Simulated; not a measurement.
# GaN: polytypes and their gaps

Polytypes differ only in how the bilayers stack. How do gap and energy follow the share h of hexagonal layers?

Calculated with an electronic-structure code, r2SCAN, PAW files of the set soft_1, cutoff 600 eV, Fermi–Dirac smearing 0.02 eV, k-mesh 13×13×13, no spin polarisation, no spin-orbit coupling in one row; meshes follow the cell at fixed spacing.

| polytype | h | atoms | space group | in-plane a (Å) | gap (eV) | lowest empty level | energy above the first row (meV a formula unit) |
| --- | --- | --- | --- | --- | --- | --- | --- |
| 3C | 0 | 2 | F-43m | 3.1805 | 2.170 | at Γ | 0.0 |
| 8H | 0.25 | 16 | P6_3mc | 3.1811 | 2.211 | at Γ | −3.7 |
| 6H | 0.3333 | 12 | P6_3mc | 3.1813 | 2.226 | at Γ | −5.0 |
| 4H | 0.5 | 8 | P6_3mc | 3.1817 | 2.258 | at Γ | −7.5 |
| 9R | 0.6667 | 6 | R3m | 3.1821 | 2.287 | at Γ | −9.7 |
| 2H | 1 | 4 | P6_3mc | 3.1832 | 2.352 | at Γ | −14.1 |

**Question.** Estimate the gap at h = 0.4, a row left out above.

The gap is fitted as a line in h, over h = 0, 0.25, 0.3333 and 0.5. Rows of larger h or with the lowest empty level of another kind are set aside; among the rest its place may still shift.

A straight line through the 4 rows: the means are 0.2708 for h and 2.2163 for the gap, Σ(Δx)² = 0.1302 and ΣΔxΔy = 0.02281, so the slope is 0.02281/0.1302 = 0.1752 and the intercept 2.2163 − (0.1752)(0.2708) = 2.1688.

The line gives 2.239 eV. The run itself gives 2.238 eV, so the estimate misses by 0.001 eV, a rounding's worth.

With the withheld row included, the lowest energy is at h = 1, and all rows lie within 14.1 meV a formula unit; the meshes differ from cell to cell, so differences of a meV or two aren't resolved. Semilocal functionals give gaps that are too small, and the error differs from valley to valley, so the order of close valleys can be wrong too.

Measured cost of this study's runs, whether or not they are used above (cell relaxation and bands, r2SCAN, GaN, cutoff 600 eV), on shared hosts:

| atoms | k-mesh | hardware | wall time |
| --- | --- | --- | --- |
| 2 | 13×13×13 | 4 threads of Arm Neoverse V1 | 12 s |
| 16 | 12×12×2 | 4 threads of Arm Neoverse V2 | 3.3 min |
| 12 | 12×12×3 | 4 threads of Arm Neoverse V1 | 2.3 min |
| 10 | 12×12×12 | 4 threads of Arm Neoverse V1 | 7 min |
| 8 | 12×12×4 | 4 threads of Arm Neoverse V2 | 91 s |
| 6 | 12×12×12 | 4 threads of Arm Neoverse N1 | 5.2 min |
| 4 | 12×12×7 | 4 threads of Arm Neoverse N1 | 68 s |
